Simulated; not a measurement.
# λ, α²F and ρ(T) of NbAs (I4_1md), part 2 of 4

Wanted: the electron–phonon coupling λ, α²F(ω) and the phonon-limited resistivity of NbAs (I4_1md), on meshes from cheap to dear.

DFT PBE, scalar-relativistic, plane waves, PAW.

So far. Step 2 (Relaxation): The largest force is now 0.0013 eV/Å and the largest stress component 0.0098 GPa. The relaxed cell has a = 3.473, c = 11.752 Å (conventional setting).

## 3. Tight relaxation

Phonons are second derivatives about the minimum, so the remaining forces must be small: the thresholds are tightened.

input.yaml reads:

```yaml
crystal:
  lattice:
    - [-1.7366494542, 1.7366494542, 5.8760997658]
    - [1.7366494542, -1.7366494542, 5.8760997658]
    - [1.7366494542, 1.7366494542, -5.8760997658]
  atoms:
    - { symbol: Nb, position: [-0.0010989525, -0.0010989525, 0.0] }
    - { symbol: Nb, position: [0.7489010475, 0.2489010475, 0.5] }
    - { symbol: As, position: [0.4170989525, 0.4170989525, 0.0] }
    - { symbol: As, position: [0.1670989525, 0.6670989525, 0.5] }
kpoints:
  mp_grid: { grid: [12, 12, 12] }
hamiltonian:
  xc: pbe
scf:
  occupations: { method: methfessel_paxton, width: 0.2 }
output:
  forces: true
  stress: true
  eigenvalues: true
relax:
  adjacent_minimum: "off"
  f_tol: 0.001
  max_steps: 60
  cell: { stress_tol: 0.01 }
```

The run is started by

```sh
$ dft run input.yaml --threads 8 --pin off --max-ram 16384MiB --backend cpu --events-out ev --progress --plain --runs-dir out
```

Numbers of over 12 decimals in the logs are rounded to 6 here.

The log of the run:

```text
[the first part of the log is left out]
  E_vpaw       = 247.293224  (= ΣTr[D̂ρ^β])
  E_aug_tail   = 0.000028  (compensation charges beyond the density's cutoff)
  E_ewald      = -6162.503651
  E_smearing   = 0.001876  (= −TS)
  E_closure    = 0.000000  (closes the sum)
  Σ components = -18819.602715   (vs F -18819.602715, Δ=0.00e0)
--- Forces (eV/Å), atoms counted from 1 ---
  atom   1  Nb    -0.00000000     0.00000000    -0.00099337
  atom   2  Nb     0.00000000    -0.00000000    -0.00099337
[...]
--- Relaxed structure (1 steps of the walk, 1 accepted, 1 SCFs on fresh bases) ---
[...]
cell:  # Å, volume = 70.8881 Å³
    - [-1.7366494542, 1.7366494542, 5.8760997658]
    - [1.7366494542, -1.7366494542, 5.8760997658]
    - [1.7366494542, 1.7366494542, -5.8760997658]
  atoms:
    - { symbol: Nb, position: [-0.0010989525, -0.0010989525, 0.0] }
    - { symbol: Nb, position: [0.7489010475, 0.2489010475, 0.500000] }
    - { symbol: As, position: [0.4170989525, 0.4170989525, 0.0] }
    - { symbol: As, position: [0.167099, 0.6670989525, 0.500000] }
[key lines of the parts left out:]
P = ⅓ Tr σ = -0.0064 GPa (-0.064 kbar)
```

Run time: 8.1 s. Hardware: 8 threads of Arm Neoverse V2, shared host; peak memory 0.65 GiB.

Little changed from the start: no atom moved by 0.005 Å and no cell edge by 0.1 %.

This step gave:

| Property | Result |
| --- | --- |
| pressure | -0.006446 GPa |

The largest force is now 9.9e-4 eV/Å and the largest stress component 0.0096 GPa, small enough for phonons.

## 4. Phonons: q 2×2×2, k 6×6×6

Before any scattering is computed, the phonons show whether the structure is a minimum.

input.yaml, the sections that differ from step 3:

```yaml
kpoints:
  mp_grid: { grid: [6, 6, 6] }
output:
  eigenvalues: true
phonons:
  method: dfpt
  qmesh: [2, 2, 2]
  temperatures: { t_max: 1000, t_step: 50 }
  qpath:
    path:
      - [[0.0, 0.0, 0.0], [0.0, 0.0, 0.5], [0.25, 0.25, 0.25], [0.0, 0.5, 0.0], [0.0, 0.0, 0.0], [0.5, 0.5, -0.5], [0.27183665, 0.72816335, -0.27183665]]
      - [[-0.27183665, 0.27183665, 0.27183665], [0.0, 0.0, 0.0]]
      - [[0.0, 0.0, 0.5], [-0.0436733, 0.0436733, 0.5]]
      - [[0.5, 0.5, -0.0436733], [0.5, 0.5, -0.5]]
    npoints: 10
# crystal, hamiltonian, scf: as in step 3
# relax: removed
```

The log of the run:

```text
Warning: phonons: the dynamical matrix that this run interpolates holds no multipole term above the dipole-dipole one, and a site of this crystal is no centre of inversion, so its interpolated transverse optical and acoustic branches and sound speeds can stay off near Gamma, and the density of states and the thermodynamics with them. What a run solves at a wave vector of phonons.qpoints, Gamma apart, where the deck admits one, is free of this, and under fd what a larger phonons.supercell samples
[...]
Crystal: 4 atoms, lattice volume = 70.888 Å³
Basis set: ecut = 420 eV, 1395 PW (Γ), exchange–correlation on 96×96×96 points (8 copies of the dense FFT grid, shifted against one another)
Bands: 34, of which v1, the nominal top of the filled ones, is band 28 counted from 1 (27 counted from 0)
Symmetry: 8 space group operations
k-points: 30 of 216 (time reversal used)
[...]
SCF iter   1: F=—  HF=-18819.574481 eV  |F-HF|=—  |Δ(HF+E_count)|=         —  Δρ=7.33e-3  dr2=2.69e-2  ethr=1.77e-3  ⟨swp⟩=5.1  Hψ=3881  notcnv=0
[...]
SCF iter  10: F=-18819.574035 eV  HF=-18819.574035 eV  |F-HF|=7.28e-12  |Δ(HF+E_count)|=  1.09e-11  S|Δr|=    0.00e0  Δρ=5.51e-8  dr2=2.56e-12  ethr=1.00e-12  ⟨swp⟩=8.2  Hψ=4365  notcnv=0
SCF 1 converged in 10 iterations: F = -18819.574035 eV  dr2 = 2.56e-12
[...]
SCF iter   1: F=—  HF=-18819.574077 eV  |F-HF|=—  |Δ(HF+E_count)|=         —  Δρ=5.61e-7  dr2=2.68e-10  ethr=3.78e-8  ⟨swp⟩=3.3  Hψ=6303  notcnv=0
eigensolver tolerance schedule: the retry pair's looser diagonalisation over-reported the residual by 78997.35 of it (diagonalisation noise at 25.60 of the residual, at the tolerance the schedule requests for it); recorded, not acted on — ethr = c·dr2/N_el stays at c = 1.0e-1
[...]
SCF iter   2: F=—  HF=-18819.574035 eV  |F-HF|=—  |Δ(HF+E_count)|=   4.20e-5  S|Δr|=    0.00e0  Δρ=2.72e-7  dr2=6.77e-11  ethr=1.00e-12  ⟨swp⟩=3.1  Hψ=2668  notcnv=0
[...]
SCF iter   4: F=-18819.574035 eV  HF=-18819.574035 eV  |F-HF|=7.28e-12  |Δ(HF+E_count)|=  1.46e-11  S|Δr|=    0.00e0  Δρ=1.06e-7  dr2=9.97e-12  ethr=1.00e-12  ⟨swp⟩=2.8  Hψ=2164  notcnv=0
SCF 2 converged in 4 iterations: F = -18819.574035 eV  dr2 = 9.97e-12
k-points: 68 of 216 (irreducible under 2 space group operations, time reversal used)
[...]
SCF iter   7: F=-18819.572137 eV  HF=-18819.572137 eV  |F-HF|=1.46e-11  |Δ(HF+E_count)|=  1.35e-10  Δρ=2.04e-7  dr2=2.91e-11  ethr=1.00e-12  ⟨swp⟩=8.1  Hψ=7362  notcnv=0
SCF 3 converged in 7 iterations: F = -18819.572137 eV  dr2 = 2.91e-11
NSCF: frozen V_eff on 68 k-points
[...]
DFPT response loops at Γ: preconditioner auto → Resta (q_TF=auto, 2.623 Å⁻¹)  ε∞=98.4 (no band partly filled); β = 1.00, the filter's whole step (`scf.mixing.beta` (0.50) is not read by the response loops at its default; to damp them type it under 1.00, their step now; it binds the ground state too); Broyden in place of MSR1
k-points: 476 of 1728 (irreducible under 2 space group operations, time reversal used)
[...]
SCF iter   7: F=-18819.602526 eV  HF=-18819.602526 eV  |F-HF|=1.09e-11  |Δ(HF+E_count)|=  9.46e-11  Δρ=2.29e-7  dr2=2.68e-11  ethr=1.00e-12  ⟨swp⟩=8.1  Hψ=56896  notcnv=0
SCF 4 converged in 7 iterations: F = -18819.602526 eV  dr2 = 2.68e-11
[...]
DFPT response loops at q = (0, 0, 0) (fractional): preconditioner auto → Kerker (q_TF=auto, 2.623 Å⁻¹) (partly filled bands, converged f_vac=0.000); β = 1.00, the filter's whole step (`scf.mixing.beta` (0.50) is not read by the response loops under this deck's `scf.mixing.preconditioner`; to damp them name `kerker` or `kerker_dos`, under which they read `scf.mixing.beta`, and type it under 1.00, their step now; both keys bind the ground state too); Broyden in place of MSR1
[...]
SCF converged after 10 iterations
Stability not checked: this state was not tested for a lower state beside it, because cold or Methfessel-Paxton smearing, or corrected tetrahedra, fill the levels in a way that the test cannot read (fill_not_monotonic; see scf.lower_state_search)
Free energy (F): -18819.574035 eV
[...]
Internal energy: -18819.574301 eV  (E = F + TS)
E sigma→0 (E₀):  -18819.574102 eV
Entropy (-TS):   0.000266 eV (0.067 meV/atom)
Fermi energy:    15.939492 eV
Step filling:    the computed levels leave a gap of 0.0095 eV = 0.0 smearing widths at the electron count; against every level under it full and every level over it empty, smearing changes F+E_penalty+E_count by -1.844 meV and its σ→0 estimate by -1.911 meV
[...]
--- Band table (eV; the first three rows and the last of 30) ---
  k-point 0: bands = [... 24 lower, 13.9476, 14.3029, 14.5878, 14.5878, 16.6245, 17.1779, 18.3309, 18.8530, ... 2 higher]
  k-point 1: bands = [... 24 lower, 13.3328, 14.3656, 15.0465, 15.1517, 16.2613, 16.2679, 18.0566, 18.4500, ... 2 higher]
  k-point 2: bands = [... 24 lower, 12.5669, 13.5653, 15.0943, 15.3927, 16.7744, 17.6911, 17.8408, 18.9106, ... 2 higher]
  k-point 29: bands = [... 24 lower, 13.5076, 13.5076, 15.3994, 15.3994, 16.8879, 16.8879, 17.8383, 17.8383, ... 2 higher]
--- Phonons (Γ-DFPT): 6 representative perturbations + reference (Σ response iterations 18) ---
  ASR residual: 5.674e-5 → 0.000e0 eV/Å²; symmetrization residual: 1.875e-5 eV/Å²
  ASR residual per site (eV/Å²): 1.92e-5 1.92e-5 5.67e-5 5.67e-5
  Γ frequencies (cm⁻¹): 0.00 0.00 0.00 143.13 143.13 212.21 237.74 237.74 238.60 249.92 249.92 261.21
--- Phonons (arbitrary-q DFPT): 4 irreducible q on the 2×2×2 mesh ---
  q = [0.0000, 0.0000, 0.0000] (star 1, of the zone-centre solve; hermiticity 2.75e-6, symmetrization 3.39e-13): -0.00 -0.00 0.00 143.13 143.13 212.21 237.74 237.74 238.60 249.92 249.92 261.21
  q = [0.0000, 0.0000, -0.5000] (star 2, 6 solved perturbations on 68 of 216 k-point pairs; hermiticity 2.32e-6, symmetrization 2.97e-13): 121.14 121.14 138.84 138.84 182.81 182.81 215.60 215.60 257.82 257.82 276.22 276.22
[...]
sum rule: each row above includes the acoustic sum rule's correction from the zone centre's row sums; it moved no ω² by more than (0.45 cm⁻¹)²
  mesh force constants: q→R imaginary residual 9.33e-18; ASR residual 5.674e-5 → 0.000e0 eV/Å²; symmetrization residual 1.421e-14 eV/Å²
  interpolated dispersion: 94 rows × 12 modes
  density of states and harmonic sums: on the 20×20×26 q-mesh, interpolated from the force constants of a 2×2×2 supercell (no non-analytic term)
  largest difference from the sums on the solved wave vectors: F 7.17e-2 eV, S 1.04e-4 and C_V 3.23e-5 eV/K
  zero-point energy: 0.146764 eV/cell   skipped modes (ω ≤ 0): 3   left out of the sums: 2.40e-5 of the cell's modes: C_V's classical limit lies that fraction below 3 k_B per atom; for a crystal, a wire or a layer, F and S can be off by more, and a phonons.interpolated_qmesh denser along its periods is the remedy for the sampling
```

It took 1.9 min on 8 threads; peak memory 1.3 GiB.

Numbers from this step:

* gap by band count: 0.009478 eV
* zero point energy: 0.1468 eV/cell
* share of imaginary modes in the plain interpolation between solved wavevectors: 0
* highest frequency, solved or plainly interpolated: 284.9 cm⁻¹
* Debye temperature (second moment): 381 K

Solved on the 2×2×2 mesh alone; all other wavevectors are interpolated. The phonon branches at the labelled points (cm⁻¹):

| point | branch 1 | branch 2 | branch 3 | branch 4 | branch 9 | branch 10 | branch 11 | branch 12 |
| --- | --- | --- | --- | --- | --- | --- | --- | --- |
| Γ | 0 | 0 | 0 | 143 | 239 | 250 | 250 | 261 |
| halfway | 106 | 108 | 158 | 166 | 230 | 250 | 266 | 280 |
| X | 121 | 121 | 139 | 139 | 258 | 258 | 276 | 276 |
| halfway | 121 | 121 | 140 | 140 | 258 | 258 | 276 | 276 |
| P | 121 | 121 | 140 | 140 | 258 | 258 | 276 | 276 |
| halfway | 126 | 142 | 148 | 152 | 243 | 249 | 261 | 281 |
| N | 120 | 145 | 156 | 175 | 235 | 250 | 262 | 275 |
| halfway | 83 | 108 | 137 | 143 | 249 | 250 | 264 | 266 |
| Γ | 0 | 0 | 0 | 143 | 239 | 250 | 250 | 261 |
| halfway | 47 | 47 | 71 | 136 | 244 | 252 | 252 | 256 |
| M | 73 | 73 | 124 | 124 | 248 | 248 | 258 | 258 |
| halfway | 98 | 105 | 121 | 151 | 241 | 257 | 261 | 267 |
| S | 118 | 130 | 171 | 176 | 235 | 252 | 261 | 274 |
| jump to S0 | 118 | 130 | 171 | 176 | 235 | 252 | 261 | 274 |
| halfway | 90 | 114 | 142 | 147 | 249 | 251 | 264 | 267 |
| Γ | 0 | 0 | 0 | 143 | 239 | 250 | 250 | 261 |
| jump to X | 121 | 121 | 139 | 139 | 258 | 258 | 276 | 276 |
| halfway | 121 | 121 | 139 | 139 | 258 | 258 | 276 | 276 |
| R | 122 | 122 | 141 | 141 | 257 | 257 | 276 | 276 |
| jump to G | 122 | 122 | 141 | 141 | 257 | 257 | 276 | 276 |
| halfway | 117 | 117 | 134 | 134 | 251 | 251 | 268 | 268 |
| M | 73 | 73 | 124 | 124 | 248 | 248 | 258 | 258 |

Lowest modes at the softest wavevector of the mesh. The modes at q = (0.500, 0.500, 0.500) (shares of kinetic energy by element, %):

| mode | frequency (cm⁻¹) | Nb % | As % |
| --- | --- | --- | --- |
| 1 | 72.8 | 53 | 47 |
| 2 | 72.8 | 53 | 47 |
| 3 | 123.7 | 48 | 52 |
| 4 | 123.7 | 48 | 52 |
| 5 | 135.2 | 64 | 36 |
| 6 | 135.2 | 64 | 36 |

Displacements in mode 2 (72.8 cm⁻¹), the largest set to 1, in the home cell (x, y, z of the real part, then of the imaginary part):
```
Nb1  1.00 -0.36  0.00  0.02  0.04  0.00
Nb2  0.84  0.43  0.00  0.02 -0.05  0.00
As3 -0.94  0.42  0.00 -0.02 -0.05  0.00
As4  0.98  0.40  0.00  0.02 -0.05  0.00
```

Displacements in mode 5 (135.2 cm⁻¹), the largest set to 1, in the home cell (x, y, z of the real part, then of the imaginary part):
```
Nb1  0.00  0.00  0.53  0.00  0.00  0.22
Nb2  0.00  0.00  0.99  0.00  0.00 -0.12
As3  0.00  0.00  0.34  0.00  0.00 -0.20
As4  0.00  0.00  0.88  0.00  0.00  0.07
```

Among the solved wavevectors the lowest mode, translations apart, is 72.8 cm⁻¹, so these are real on this k mesh.

[end of part 2 of 4]

[Logs are printed without paths, hosts, clocks, repeated set-up lines and the standing remarks that a program may print on its own settings, such as how far it seeks lower states.]

[Hosts, paths, dates, database ids (printed as entryN), source tags and the programs' standing remarks are cut or masked in the printed files.]
